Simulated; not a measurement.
# Screened interactions in TcSe2 (1T sheet)

Wanted: the parameters of a Hubbard-Kanamori model for TcSe2 (1T sheet).

Program: an electronic-structure code. Level of theory: non-magnetic LDA, then constrained RPA, plane waves, PAW. Results are calculated unless marked as measured.

## 1. Set-up

The cell holds 3 atoms: 1 Tc and 2 Se. Cell: a = 3.100 Å, b = 3.100 Å, c = 29.947 Å, α = 90.0°, β = 90.0°, γ = 120.0°. Vacuum lies along c.

The structure was relaxed with LDA. The structure was generated from a model, not taken from a measurement. At the settings of the band run the largest force is still 0.08 eV/Å. The runs that relaxed it are not among those shown. The program's search for lower electronic states was switched off, so nothing shows that the state found is the lowest. The default PAW set here is soft_2. Its files were made with PBE. The Coulomb interaction is cut off across the vacuum.

## 2. LDA bands and orbital weights

This step: DFT, LDA, plane waves, PAW.

File input.yaml:

```yaml
crystal:
  lattice:
    - [2.19186057, -2.19186057, 0.0]
    - [-2.19186057, 0.0, -2.19186057]
    - [17.28985399, 17.28985399, -17.28985399]
  atoms:
    - { symbol: Tc, position: [0.0, 0.0, 0.3184544851] }
    - { symbol: Se, position: [0.3333333333, 0.6666666667, 0.3767964805] }
    - { symbol: Se, position: [0.6666666667, 0.3333333333, 0.2601124896] }
  periodic: [true, true, false]
kpoints:
  mp_grid: { grid: [12, 12, 1] }
  band_path:
    path:
      - [0.0, 0.0, 0.0]
      - [0.5, 0.0, 0.0]
      - [0.33333333, 0.33333333, 0.0]
      - [0.0, 0.0, 0.0]
    npoints: 10
hamiltonian:
  xc: lda
scf:
  occupations: { method: gaussian, width: 0.08 }
  n_extra_bands: 19
  max_iter: 150
  lower_state_search: "off"
output:
  eigenvalues: true
  forces: true
  stress: true
  fatbands: true
  write_density: true
  write_potential: true
  elf: true
  volumetric_format: npy
```

Started as:

```sh
$ dft run input.yaml --threads 4 --pin off --max-ram 14745MiB --backend cpu --events-out ev --progress --plain --runs-dir out
```

Numbers of over 12 decimals in the logs are rounded to 6 here.

Output:

```text
scf.n_extra_bands = 19 over 24 filled bands (N_el = 47.0): the run solves 43 bands
Engine: dft, aarch64-unknown-linux-gnu
Pseudopotentials: kind: paw
Pseudopotential: Tc, paw, valence charge 15, recommended cutoff 500 eV (normal), Tc.paw
Pseudopotential: Se, paw, valence charge 16, recommended cutoff 420 eV (normal), Se.paw
Functional definition: SPW92
  exchange = slater_x
  correlation = pw_c
Crystal: 3 atoms, lattice volume = 249.194 Å³
Basis set: ecut = 500 eV, 6349 PW (Γ)
Bands: 43, of which v1, the nominal top of the filled ones, is band 24 counted from 1 (23 counted from 0)
Symmetry: 12 space group operations
Space group: P-3m1 (ITA 164), of the structure as read, at distance tolerance 6.3e-5 Å
k-points: 19 of 144
Non-local potential: Tc, projectors of the file, l = 0: 3, l = 1: 3, l = 2: 2, l = 3: 2
Non-local potential: Se, projectors of the file, l = 0: 2, l = 1: 2, l = 2: 3, l = 3: 1
PAW form: soft (Blöchl's): semilocal exchange-correlation on the pseudo side does not see the compensation charge
PAW frozen core: Tc, regenerated for the run's functional, and the local potential with it (the file was generated under x = pbe(κ = 0.804, μ = 0.219515), c = pbe(β = 0.066725))
PAW frozen core: Se, regenerated for the run's functional, and the local potential with it (the file was generated under x = pbe(κ = 0.804, μ = 0.219515), c = pbe(β = 0.066725))
PAW one-centre angular grid: Tc, 590 points (default); XC on 64 Gauss nodes
PAW one-centre angular grid: Se, 590 points (default); XC on 64 Gauss nodes
Initial density: superposition of atomic densities (neutral atoms: chi_scale 0, normalization atom)
Initial wavefunctions: pseudopotential atomic-orbital guess
Functional: x = slater, c = lda
SCF iter   1: F=—  HF=-16049.400953 eV  |F-HF|=—  |Δ(HF+E_count)|=         —  Δρ=2.57e-2  dr2=7.79e0  ethr=3.10e-3  ⟨swp⟩=12.8  Hψ=6359  notcnv=0  defer=133
preconditioner: auto → LDOS  [metal: Δε(μ)=0.057 eV  Ē_g=14.805 eV  σ=0.080 eV  W_gap=0.38  n_scr=18 (ndim 8)  ℏωp=10.3 eV  f_vac=0.753  D(μ)=4.45/eV (n_scr^D=16)  β→1.0]
SCF iter   2: F=—  HF=-16048.587295 eV  |F-HF|=—  |Δ(HF+E_count)|=   8.14e-1  Δρ=1.50e-2  dr2=8.08e-1  ethr=3.10e-3  ⟨swp⟩=3.7  Hψ=1513  notcnv=0  defer=250
SCF iter   3: F=—  HF=-16048.499756 eV  |F-HF|=—  |Δ(HF+E_count)|=   8.75e-2  Δρ=5.71e-3  dr2=2.76e-1  ethr=1.72e-3  ⟨swp⟩=3.1  Hψ=1063  notcnv=0  defer=250
SCF iter   4: F=—  HF=-16048.457320 eV  |F-HF|=—  |Δ(HF+E_count)|=   4.24e-2  Δρ=1.85e-3  dr2=1.12e-2  ethr=5.88e-4  ⟨swp⟩=3.1  Hψ=1137  notcnv=0  defer=250
SCF iter   5: F=—  HF=-16048.456966 eV  |F-HF|=—  |Δ(HF+E_count)|=   3.53e-4  Δρ=3.40e-4  dr2=2.51e-4  ethr=2.38e-5  ⟨swp⟩=3.2  Hψ=1291  notcnv=0  defer=246
SCF iter   6: F=—  HF=-16048.457043 eV  |F-HF|=—  |Δ(HF+E_count)|=   7.63e-5  Δρ=1.02e-4  dr2=1.57e-5  ethr=5.35e-7  ⟨swp⟩=3.9  Hψ=1343  notcnv=0  defer=246
SCF iter   7: F=—  HF=-16048.456897 eV  |F-HF|=—  |Δ(HF+E_count)|=   1.46e-4  Δρ=2.36e-5  dr2=9.51e-7  ethr=3.35e-8  ⟨swp⟩=3.5  Hψ=1359  notcnv=0  defer=246
SCF iter   8: F=—  HF=-16048.456897 eV  |F-HF|=—  |Δ(HF+E_count)|=   6.70e-8  Δρ=6.15e-6  dr2=1.00e-7  ethr=2.13e-10  ⟨swp⟩=34.7  Hψ=12034  notcnv=0
SCF iter   9: F=-16048.456897 eV  HF=-16048.456897 eV  |F-HF|=3.91e-9  |Δ(HF+E_count)|=   2.28e-9  Δρ=2.57e-6  dr2=1.19e-8  ethr=2.13e-10  ⟨swp⟩=16.5  Hψ=6190  notcnv=0
SCF 1 converged in 9 iterations: F = -16048.456897 eV  dr2 = 1.19e-8
  greatest PAW one-centre occupation: 1.000 electrons in one spin orbital (limit 2), on the Se atom at site 2 (counted from 0), in its partial waves of l = 2
NSCF: frozen V_eff on 31 k-points
WARN: The output density's exchange-correlation potential varies sharply where the density is thin. Do not read a vacuum level from v_tot or v_xc, or from such a field of the output density. On a cell that repeats whose density bears no net charge and no dipole along the vacuum's axis use v_es (v_loc + v_h of the components); under efield.dipole_correction with no amplitude use v_es + v_field, which holds any externa [...]
SCF converged after 9 iterations
Free energy (F): -16048.456897 eV
Harris-Foulkes:  -16048.456897 eV  (|F-HF|=3.91e-9)
Internal energy: -16048.443029 eV  (E = F + TS)
E sigma→0 (E₀):  -16048.449963 eV
Entropy (-TS):   -0.013868 eV (-4.623 meV/atom)
Fermi energy:    -4.813411 eV
--- Per-component energies (eV) ---
  E_band       = -1677.283109
  E_kinetic    = 865.061408
  E_local      = -143561.423304  (includes V_loc(G=0)·N_el)
  E_nonlocal   = -883.411574
  E_hartree    = 71047.352176
  E_xc         = -445.958249
  E_vxc        = -492.460538  (∫ρ·V_xc dr)
  E_paw        = -6818.955015  (= ΣΔE_a)
  E_vpaw       = 300.228356  (= ΣTr[D̂ρ^β])
  E_aug_tail   = -0.000446  (compensation charges beyond the density's cutoff)
  E_ewald      = 63743.945530
  E_core_change = 4.946446  (= ΣΔE_core)
  E_smearing   = -0.013868  (= −TS)
  E_closure    = -0.000000  (closes the sum)
  Σ components = -16048.456897   (vs F -16048.456897, Δ=0.00e0)
--- Forces (eV/Å), atoms counted from 1 ---
  atom   1  Tc    -0.00000000     0.00000000     0.00000000
  atom   2  Se     0.04587065     0.04587065    -0.04587065
  atom   3  Se    -0.04587065    -0.04587065     0.04587065
  max |Σ_I F_I| component: 6.94e-18 eV/Å
--- 2D stress c σ (N/m, compression-positive) ---
       -0.287742       0.143871      -0.143871
        0.143871      -0.287742      -0.143871
       -0.143871      -0.143871      -0.287742
  P = ½ c Tr σ = -0.4316 N/m
--- Band table (eV; the first three rows and the last of 19) ---
  k-point 0: bands = [... 20 lower, -7.1712, -6.1826, -6.1826, -3.5485, -3.5485, -1.4015 (-1.4015°), -1.4015 (-1.4015°), -0.8747 (-0.8755°), ... 15 higher]
  k-point 1: bands = [... 20 lower, -7.1586, -6.3565, -6.3161, -4.0429, -3.5198, -2.0652, -1.5364 (-1.5364°), -0.6841 (-0.6851°), ... 15 higher]
  k-point 2: bands = [... 20 lower, -7.2873, -6.7077, -6.5192, -4.6983, -3.5734, -3.0726, -1.7672, -0.2506 (-0.2516°), ... 15 higher]
  k-point 18: bands = [... 20 lower, -8.7865, -8.7865, -5.2121, -5.2121, -4.3772, -2.3772, -2.3772, 0.8829, ... 15 higher]
  ° read free of the cell's end (the report's vacuum.weakly_bound_levels)
  °? not known for the slab's own: over its row's bound_up_to_ev there, or no deeper under its free states than its continued_xc_part_ev in size
```

Run time: 13 s. Hardware: 4 threads of Arm Neoverse V1, shared host; peak memory 0.74 GiB.

Reading the cycles: dr2 is the Hartree energy of the density residual (eV), the measure of convergence; HF is the Harris–Foulkes estimate of the energy, which meets the free energy F at convergence.

Electronic bands along the path, in eV, zero at the Fermi level:

| point | band 20 | band 21 | band 22 | band 23 | band 24 | band 25 | band 26 | band 27 |
| --- | --- | --- | --- | --- | --- | --- | --- | --- |
| Γ | -3.24 | -2.36 | -1.37 | -1.37 | 1.26 | 1.26 | 3.41 | 3.41 |
| halfway | -3.14 | -2.68 | -2.24 | -1.60 | -0.18 | 1.00 | 1.59 | 2.92 |
| M | -3.67 | -2.98 | -2.80 | -0.80 | 0.58 | 0.71 | 2.83 | 3.29 |
| halfway | -4.26 | -3.91 | -2.99 | -1.11 | 0.47 | 0.70 | 1.67 | 3.17 |
| K | -4.40 | -3.97 | -3.97 | -0.40 | -0.40 | 0.44 | 2.44 | 2.44 |
| halfway | -3.77 | -3.09 | -2.15 | -1.40 | -0.25 | 0.48 | 1.64 | 2.50 |
| Γ | -3.24 | -2.36 | -1.37 | -1.37 | 1.26 | 1.26 | 3.41 | 3.41 |

Of the projections kept (Tc 4d, Se 4p), the largest for each band there; the rest of the weight can lie on other orbitals:

| point | band 20 | band 21 | band 22 | band 23 | band 24 | band 25 | band 26 | band 27 |
| --- | --- | --- | --- | --- | --- | --- | --- | --- |
| Γ | Tc 4d 0.79 | Tc 4d 0.70 | Tc 4d 0.97 | Tc 4d 0.97 | Se 4p 0.99 | Se 4p 0.99 | Se 4p 0.77 | Se 4p 0.77 |
| M | Tc 4d 0.61 | Tc 4d 0.73 | Se 4p 0.94 | Se 4p 0.98 | Tc 4d 1.00 | Tc 4d 0.76 | Se 4p 0.61 | Tc 4d 0.45 |
| K | Se 4p 0.98 | Se 4p 0.55 | Se 4p 0.55 | Tc 4d 0.67 | Tc 4d 0.67 | Tc 4d 0.78 | Tc 4d 0.49 | Tc 4d 0.49 |
| Γ | Tc 4d 0.79 | Tc 4d 0.70 | Tc 4d 0.97 | Tc 4d 0.97 | Se 4p 0.99 | Se 4p 0.99 | Se 4p 0.77 | Se 4p 0.77 |

Electrostatic potential energy in the ca plane at fractional y = 0.333, with atoms of Se within 0.2 Å of it. With pseudopotentials it is smooth inside the atoms' cores, unlike the true potential.

Values in eV, 5 rows by 16 columns, each cell a mean:
```
  0   0   0   0   0  -1 -13 -21  -9  -6  -5  -3   0   0   0   0
  0   0   0   0   0  -1 -16 -16 -11  -3  -2  -2   0   0   0   0
  0   0   0   0   0  -1 -13 -21  -9  -6  -5  -3   0   0   0   0
  0   0   0   0   0   0  -3  -7 -12 -14 -14  -8  -1   0   0   0
  0   0   0   0   0   0  -3  -7 -12 -14 -14  -8  -1   0   0   0
```
Columns run along c (16.0 Å, from fractional 0.02 to 0.56 of the cell; values clipped at the 3rd and 97th percentile), rows up along a (3.1 Å). Atoms in or near the plane, at fractional coordinates: Se at (0.26, 0.67).

Valence density in the ca plane at fractional y = 0.333, with atoms of Se within 0.2 Å of it. It is the smooth field of the valence electrons, not physical close to the nuclei.

Ten steps, logarithmic in the rise over the least value, from '0' (0 e/Å³) to '9' (29 e/Å³), each cell a mean:
```
00000000000000000123322111111110000000000000
00000000000000000247852111000000000000000000
00000000000000001269962110000000000000000000
00000000000000000247742111100000000000000000
00000000000000000123322111111111000000000000
00000000000000000011111222222221000000000000
00000000000000000000111233222221000000000000
00000000000000000011111222212221000000000000
```
Columns run along c (16.0 Å, from fractional 0.02 to 0.56 of the cell), rows up along a (3.1 Å). Atoms in or near the plane, at fractional coordinates: Se at (0.26, 0.67).

(Continued in part 2 of 2.)

[Paths, hosts, dates, memory and timing lines, banners, echoed tables and standing remarks are left out of the program output.]

[Logs are printed without paths, hosts, clocks, repeated set-up lines and the standing remarks that a program may print on its own settings, such as how far it seeks lower states.]

[Runs of the session that timed out or met a known fault of the program may be left out.]

[Hosts, paths, dates, database ids (printed as entryN), source tags and the programs' standing remarks are cut or masked in the printed files.]
